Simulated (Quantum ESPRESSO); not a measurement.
# Band extrema and thermoelectric coefficients of LuBi (invented, zincblende type), part 2 of 5

Wanted: the gap, valleys, effective masses and constant-relaxation-time transport of LuBi (invented, zincblende type).

Quantum ESPRESSO 7.5; DFT PBEsol, scalar-relativistic, plane waves, PseudoDojo norm-conserving pseudopotentials.

So far, gap on the ground-state mesh (eV): step 2 (a first look on a coarse mesh) 0.482.

### 3. Relaxation

Gaps and masses hang on the geometry, which is therefore relaxed at this level first.

The input, relax.in:

```
 &control
    calculation='vc-relax',
    prefix='x',
    outdir='./tmp',
    pseudo_dir='./pseudo',
    tprnfor=.true.,
    tstress=.true.,
    forc_conv_thr=2.0d-05,
    etot_conv_thr=1.0d-07,
    nstep=40,
 /
 &system
    ibrav=0,
    nat=2,
    ntyp=2,
    ecutwfc=100.0,
    occupations='fixed',
    nbnd=22,
 /
 &electrons
    conv_thr=1.0d-11,
    mixing_beta=0.7,
    electron_maxstep=100,
 /
 &ions
 /
 &cell
    press_conv_thr=0.1,
 /
ATOMIC_SPECIES
 Lu    174.9668  Lu.upf
 Bi    208.9804  Bi.upf
CELL_PARAMETERS angstrom
     0.000000000    3.902890000    3.902890000
     3.902890000    0.000000000    3.902890000
     3.902890000    3.902890000    0.000000000
ATOMIC_POSITIONS crystal
 Lu     0.000000000   0.000000000   0.000000000
 Bi     0.250000000   0.250000000   0.250000000
K_POINTS automatic
 8 8 8 0 0 0
```

Started as:

```bash
$ OMP_NUM_THREADS=1 mpirun -n 4 pw.x -nk 4 -in relax.in > relax.out
```

The program printed:

```text
[banner, memory and clock lines left out]
Program PWSCF v.7.5

     Message from routine setup:
     using ibrav=0 with symmetry is DISCOURAGED, use correct ibrav instead

     G-vector sticks info

     bravais-lattice index     =            0
     lattice parameter (alat)  =      10.4304  a.u.
     unit-cell volume          =     802.3900 (a.u.)^3
     number of atoms/cell      =            2
     number of atomic types    =            2
     number of electrons       =        40.00
     number of Kohn-Sham states=           22
     kinetic-energy cutoff     =     100.0000  Ry
     charge density cutoff     =     400.0000  Ry
     scf convergence threshold =      1.0E-11
     mixing beta               =       0.7000
     number of iterations used =            8  plain     mixing
     energy convergence thresh.=      1.0E-07
     force convergence thresh. =      2.0E-05
     press convergence thresh. =      1.0E-01
     Exchange-correlation= PBESOL
                           (   1   4  10   8   0   0   0)
     nstep                     =           40

     celldm(1)=  10.430381  celldm(2)=   0.000000  celldm(3)=   0.000000
     celldm(4)=   0.000000  celldm(5)=   0.000000  celldm(6)=   0.000000

     crystal axes: (cart. coord. in units of alat)
               a(1) = (   0.000000   0.707107   0.707107 )
               a(2) = (   0.707107   0.000000   0.707107 )
               a(3) = (   0.707107   0.707107   0.000000 )

     reciprocal axes: (cart. coord. in units 2 pi/alat)
               b(1) = ( -0.707107  0.707107  0.707107 )
               b(2) = (  0.707107 -0.707107  0.707107 )
               b(3) = (  0.707107  0.707107 -0.707107 )

     PseudoPot. # 1 for Lu read from file:
     ./pseudo/Lu.upf
     Pseudo is Norm-conserving + core correction, Zval = 25.0
     Using radial grid of 2008 points,  8 beta functions with:
                l(1) =   0
                l(2) =   0
                l(3) =   1
                l(4) =   1
                l(5) =   2
                l(6) =   2
                l(7) =   3
                l(8) =   3

     PseudoPot. # 2 for Bi read from file:
     ./pseudo/Bi.upf
     Pseudo is Norm-conserving + core correction, Zval = 15.0
     Using radial grid of 1472 points,  6 beta functions with:
                l(1) =   0
                l(2) =   0
                l(3) =   1
                l(4) =   1
                l(5) =   2
                l(6) =   2

     atomic species   valence    mass     pseudopotential
     Lu               25.00   174.96680     Lu( 1.00)
     Bi               15.00   208.98040     Bi( 1.00)

     24 Sym. Ops. (no inversion) found

   Cartesian axes

     site n.     atom                  positions (alat units)
         1        Lu     tau(   1) = (   0.0000000   0.0000000   0.0000000  )
         2        Bi     tau(   2) = (   0.3535534   0.3535534   0.3535534  )

     number of k points=    29
                       cart. coord. in units 2pi/alat
        k(    1) = (   0.0000000   0.0000000   0.0000000), wk =   0.0039062
        k(    2) = (   0.0883883   0.0883883  -0.0883883), wk =   0.0312500
        k(    3) = (   0.1767767   0.1767767  -0.1767767), wk =   0.0312500
        k(    4) = (   0.2651650   0.2651650  -0.2651650), wk =   0.0312500
        k(    5) = (  -0.3535534  -0.3535534   0.3535534), wk =   0.0156250
        k(    6) = (   0.1767767   0.0000000   0.0000000), wk =   0.0234375
        k(    7) = (   0.2651650   0.0883883  -0.0883883), wk =   0.0937500
        k(    8) = (   0.3535534   0.1767767  -0.1767767), wk =   0.0937500
        k(    9) = (  -0.2651650  -0.4419417   0.4419417), wk =   0.0937500
        k(   10) = (  -0.1767767  -0.3535534   0.3535534), wk =   0.0937500
        k(   11) = (  -0.0883883  -0.2651650   0.2651650), wk =   0.0937500
        k(   12) = (   0.0000000  -0.1767767   0.1767767), wk =   0.0468750
        k(   13) = (   0.3535534   0.0000000   0.0000000), wk =   0.0234375
        k(   14) = (   0.4419417   0.0883883  -0.0883883), wk =   0.0937500
        k(   15) = (  -0.1767767  -0.5303301   0.5303301), wk =   0.0937500
        k(   16) = (  -0.0883883  -0.4419417   0.4419417), wk =   0.0937500
[...]
Dense  grid:   108427 G-vectors     FFT dimensions: (  72,  72,  72)

     Initial potential from superposition of free atoms

     starting charge      39.9955, renormalised to      40.0000
     Starting wfcs are   26 randomized atomic wfcs

     per-process dynamical memory:   122.7 Mb

     Self-consistent Calculation

     iteration #  1     ecut=   100.00 Ry     beta= 0.70
     Davidson diagonalization with overlap
     ethr =  1.00E-02,  avg # of iterations =  2.3

     Threshold (ethr) on eigenvalues was too large:
     Diagonalizing with lowered threshold

     Davidson diagonalization with overlap
     ethr =  5.01E-04,  avg # of iterations =  2.2

     total energy              =    -656.65112897 Ry
     estimated scf accuracy    <       0.18754087 Ry

     iteration #  2     ecut=   100.00 Ry     beta= 0.70
     Davidson diagonalization with overlap
     ethr =  4.69E-04,  avg # of iterations =  5.5

     total energy              =    -656.67768347 Ry
     estimated scf accuracy    <       0.18819452 Ry

     iteration #  3     ecut=   100.00 Ry     beta= 0.70
     Davidson diagonalization with overlap
     ethr =  4.69E-04,  avg # of iterations =  4.7

     total energy              =    -656.72510419 Ry
     estimated scf accuracy    <       0.00298638 Ry

     iteration #  4     ecut=   100.00 Ry     beta= 0.70
     Davidson diagonalization with overlap
     ethr =  7.47E-06,  avg # of iterations =  5.8

     total energy              =    -656.72579641 Ry
     estimated scf accuracy    <       0.00042117 Ry

     iteration #  5     ecut=   100.00 Ry     beta= 0.70
     Davidson diagonalization with overlap
     ethr =  1.05E-06,  avg # of iterations =  4.0

     total energy              =    -656.72586887 Ry
     estimated scf accuracy    <       0.00001247 Ry

     iteration #  6     ecut=   100.00 Ry     beta= 0.70
     Davidson diagonalization with overlap
     ethr =  3.12E-08,  avg # of iterations =  5.4

     total energy              =    -656.72587522 Ry
     estimated scf accuracy    <       0.00000244 Ry

     iteration #  7     ecut=   100.00 Ry     beta= 0.70
     Davidson diagonalization with overlap
     ethr =  6.11E-09,  avg # of iterations =  4.6

     total energy              =    -656.72587581 Ry
     estimated scf accuracy    <       0.00000007 Ry

     iteration #  8     ecut=   100.00 Ry     beta= 0.70
     Davidson diagonalization with overlap
[...]
l(8) =   3

     PseudoPot. # 2 for Bi read from file:
     ./pseudo/Bi.upf
     Pseudo is Norm-conserving + core correction, Zval = 15.0
     Using radial grid of 1472 points,  6 beta functions with:
                l(1) =   0
                l(2) =   0
                l(3) =   1
                l(4) =   1
                l(5) =   2
                l(6) =   2

     atomic species   valence    mass     pseudopotential
     Lu               25.00   174.96680     Lu( 1.00)
     Bi               15.00   208.98040     Bi( 1.00)

     24 Sym. Ops. (no inversion) found

   Cartesian axes

     site n.     atom                  positions (alat units)
         1        Lu     tau(   1) = (  -0.0000000  -0.0000000  -0.0000000  )
         2        Bi     tau(   2) = (   0.3113064   0.3113064   0.3113064  )

     number of k points=    29
                       cart. coord. in units 2pi/alat
[...]
k(   22) = (   0.4015337   0.2007668  -0.0000000), wk =   0.0937500
        k(   23) = (  -0.3011503  -0.5019171   0.7026840), wk =   0.1875000
        k(   24) = (  -0.2007668  -0.4015337   0.6023005), wk =   0.0937500
        k(   25) = (  -0.2007668  -0.6023005   0.8030674), wk =   0.0937500
        k(   26) = (  -0.1003834  -0.5019171   0.7026840), wk =   0.1875000
        k(   27) = (  -0.0000000  -0.4015337   0.6023005), wk =   0.0937500
        k(   28) = (  -0.8030674   0.2007668   0.0000000), wk =   0.0468750
        k(   29) = (  -0.8030674   0.4015337   0.0000000), wk =   0.0234375

     Dense  grid:    74177 G-vectors     FFT dimensions: (  60,  60,  60)

     Initial potential from superposition of free atoms

     starting charge      39.9955, renormalised to      40.0000
     Starting wfcs are   26 randomized atomic wfcs

     per-process dynamical memory:    80.9 Mb

     Self-consistent Calculation

[...]
c_bands:  1 eigenvalues not converged
     c_bands:  1 eigenvalues not converged
     c_bands:  1 eigenvalues not converged
[...]
total energy              =    -656.80306892 Ry
[...]
iteration #  8     ecut=   100.00 Ry     beta= 0.70
     Davidson diagonalization with overlap
     ethr =  2.94E-11,  avg # of iterations =  4.1

     total energy              =    -656.80306893 Ry
     estimated scf accuracy    <          4.9E-09 Ry

     iteration #  9     ecut=   100.00 Ry     beta= 0.70
     Davidson diagonalization with overlap
     ethr =  1.23E-11,  avg # of iterations =  2.2

     total energy              =    -656.80306893 Ry
     estimated scf accuracy    <          1.3E-09 Ry

     iteration # 10     ecut=   100.00 Ry     beta= 0.70
     Davidson diagonalization with overlap
     ethr =  3.21E-12,  avg # of iterations =  3.5

     total energy              =    -656.80306893 Ry
     estimated scf accuracy    <          3.4E-10 Ry

     iteration # 11     ecut=   100.00 Ry     beta= 0.70
     Davidson diagonalization with overlap
     ethr =  8.46E-13,  avg # of iterations =  1.9

     total energy              =    -656.80306893 Ry
     estimated scf accuracy    <          1.3E-10 Ry

     iteration # 12     ecut=   100.00 Ry     beta= 0.70
     Davidson diagonalization with overlap
     ethr =  3.16E-13,  avg # of iterations =  4.1

     total energy              =    -656.80306893 Ry
     estimated scf accuracy    <          3.5E-12 Ry

     iteration # 13     ecut=   100.00 Ry     beta= 0.70
     Davidson diagonalization with overlap
     ethr =  1.00E-13,  avg # of iterations =  2.0

     total energy              =    -656.80306893 Ry
     estimated scf accuracy    <          2.9E-12 Ry

     iteration # 14     ecut=   100.00 Ry     beta= 0.70
     Davidson diagonalization with overlap
     ethr =  1.00E-13,  avg # of iterations =  1.0

     total energy              =    -656.80306893 Ry
     estimated scf accuracy    <          2.8E-13 Ry

     iteration # 15     ecut=   100.00 Ry     beta= 0.70
     Davidson diagonalization with overlap
     ethr =  1.00E-13,  avg # of iterations =  1.0

     End of self-consistent calculation

          k = 0.0000 0.0000 0.0000 (  9305 PWs)   bands (ev):

[...]
k = 0.1004 0.1004-0.1004 (  9306 PWs)   bands (ev):

[...]
k = 0.2008 0.2008-0.2008 (  9270 PWs)   bands (ev):

[...]
k = 0.3012 0.3012-0.3012 (  9243 PWs)   bands (ev):

[...]
k = 0.2008-0.0000 0.0000 (  9281 PWs)   bands (ev):

[...]
k = 0.3012 0.1004-0.1004 (  9269 PWs)   bands (ev):

[...]
k = 0.4015 0.2008-0.2008 (  9240 PWs)   bands (ev):

[...]
k = 0.4015-0.0000 0.0000 (  9229 PWs)   bands (ev):

[...]
k = 0.5019 0.1004-0.1004 (  9248 PWs)   bands (ev):

[...]
k =-0.0000-0.4015 0.4015 (  9255 PWs)   bands (ev):

[...]
k = 0.6023 0.0000-0.0000 (  9252 PWs)   bands (ev):

[...]
k =-0.1004-0.7027 0.7027 (  9245 PWs)   bands (ev):

[...]
k =-0.0000-0.6023 0.6023 (  9238 PWs)   bands (ev):

[...]
k =-0.8031 0.0000-0.0000 (  9272 PWs)   bands (ev):

[...]
k = 0.4015 0.2008-0.0000 (  9250 PWs)   bands (ev):

[...]
k =-0.3012-0.5019 0.7027 (  9250 PWs)   bands (ev):

[...]
k =-0.2008-0.4015 0.6023 (  9258 PWs)   bands (ev):

[...]
k =-0.2008-0.6023 0.8031 (  9231 PWs)   bands (ev):

[...]
2.9143   5.5234   7.0729   7.4830   9.4533  10.4174

          k =-0.1004-0.5019 0.7027 (  9247 PWs)   bands (ev):

   -48.5331 -19.1696 -19.1667 -19.1644 -13.1916 -13.1814 -13.1783 -13.1540
   -13.1535  -1.4626   2.8877   2.8886   2.8909   2.8977   2.8983   2.9009
     2.9102   5.6805   6.6149   7.4807   9.3702  10.5822

          k =-0.0000-0.4015 0.6023 (  9235 PWs)   bands (ev):

   -48.5331 -19.1686 -19.1674 -19.1644 -13.1904 -13.1817 -13.1778 -13.1540
   -13.1535  -1.4901   2.8870   2.8880   2.8906   2.8976   2.8985   2.9014
     2.9120   5.7990   6.4563   7.4867   9.5423  10.5527

          k =-0.8031 0.2008 0.0000 (  9238 PWs)   bands (ev):

   -48.5331 -19.1710 -19.1655 -19.1645 -13.1937 -13.1797 -13.1788 -13.1546
   -13.1533  -1.4350   2.8888   2.8888   2.8928   2.8972   2.8990   2.9002
     2.9067   5.4466   7.0434   7.5023   9.1560  10.3452

          k =-0.8031 0.4015 0.0000 (  9308 PWs)   bands (ev):

   -48.5331 -19.1688 -19.1677 -19.1645 -13.1915 -13.1820 -13.1796 -13.1538
   -13.1533  -1.4351   2.8887   2.8894   2.8897   2.8971   2.8987   2.9005
     2.9091   5.8410   6.3909   7.4230   9.2824  10.6724

     highest occupied, lowest unoccupied level (ev):     7.5951    9.0155

!    total energy              =    -656.80306893 Ry
     estimated scf accuracy    <          6.6E-14 Ry

     The total energy is the sum of the following terms:
     one-electron contribution =    -452.30213230 Ry
     hartree contribution      =     258.45613645 Ry
     xc contribution           =    -116.59708885 Ry
     ewald contribution        =    -346.35998423 Ry

     convergence has been achieved in  15 iterations

     Forces acting on atoms (cartesian axes, Ry/au):

     atom    1 type  1   force =    -0.00000000    0.00000000   -0.00000000
     atom    2 type  2   force =     0.00000000    0.00000000   -0.00000000

     Total force =     0.000000     Total SCF correction =     0.000000

     Computing stress (Cartesian axis) and pressure

          total   stress  (Ry/bohr**3)                   (kbar)     P=        0.02
   0.00000013   0.00000000  -0.00000000            0.02        0.00       -0.00
   0.00000000   0.00000013   0.00000000            0.00        0.02        0.00
  -0.00000000   0.00000000   0.00000013           -0.00        0.00        0.02

     XML data file, charge density, pseudopotentials, collected wavefunctions
```

Wall time 11 min (4 MPI ranks of Arm Neoverse V1, shared host); peak memory 0.21 GiB; 44 min of CPU time.

The steps of the relaxation:

```tsv
step	energy less that of the first step (eV)	largest force (eV/Å)	volume (Å³)
1	0.0000	0.0000	118.90
2	-0.1523	0.0000	115.06
3	-0.3675	0.0000	109.46
4	-0.6520	0.0000	101.39
5	-0.9566	0.0000	90.06
6	-1.0289	0.0000	77.38
7	-1.0504	0.0000	81.79
8	-1.0510	0.0000	81.21
9	-1.0510	0.0000	81.17
10	-1.0510	0.0000	81.17
11	-1.0503	0.0000	81.17
```

```tsv
conventional cell, symmetrised	before	after	change
a (Å)	7.806	6.873	-11.9 %
b (Å)	7.806	6.873	-11.9 %
c (Å)	7.806	6.873	-11.9 %
volume (Å³/atom)	59.45	40.58	-31.7 %
```

The relaxed structure:

```
CELL_PARAMETERS angstrom
0.00000 3.43652 3.43652
3.43652 0.00000 3.43652
3.43652 3.43652 0.00000
ATOMIC_POSITIONS crystal
Lu 0.00000 0.00000 0.00000
Bi 0.25000 0.25000 0.25000
```

Numbers from this step:

| Item | Value |
| --- | --- |
| free energy | -8936.2610 eV |
| energy per atom | -4468.1305 eV |
| volume per atom | 40.58 Å³ |
| pressure | 0.002 GPa |
| gap on the ground-state mesh | 1.420 eV |

The cell shrank by 31.7 % in volume.

[end of part 2 of 5]

[Launcher and loader lines and one remark on files are left out of these logs.]

[Logs are printed without paths, hosts, clocks, repeated set-up lines and the standing remarks that a program may print on its own settings, such as how far it seeks lower states.]

[Hosts, paths, dates, database ids (printed as entryN), source tags and the programs' standing remarks are cut or masked in the printed files.]
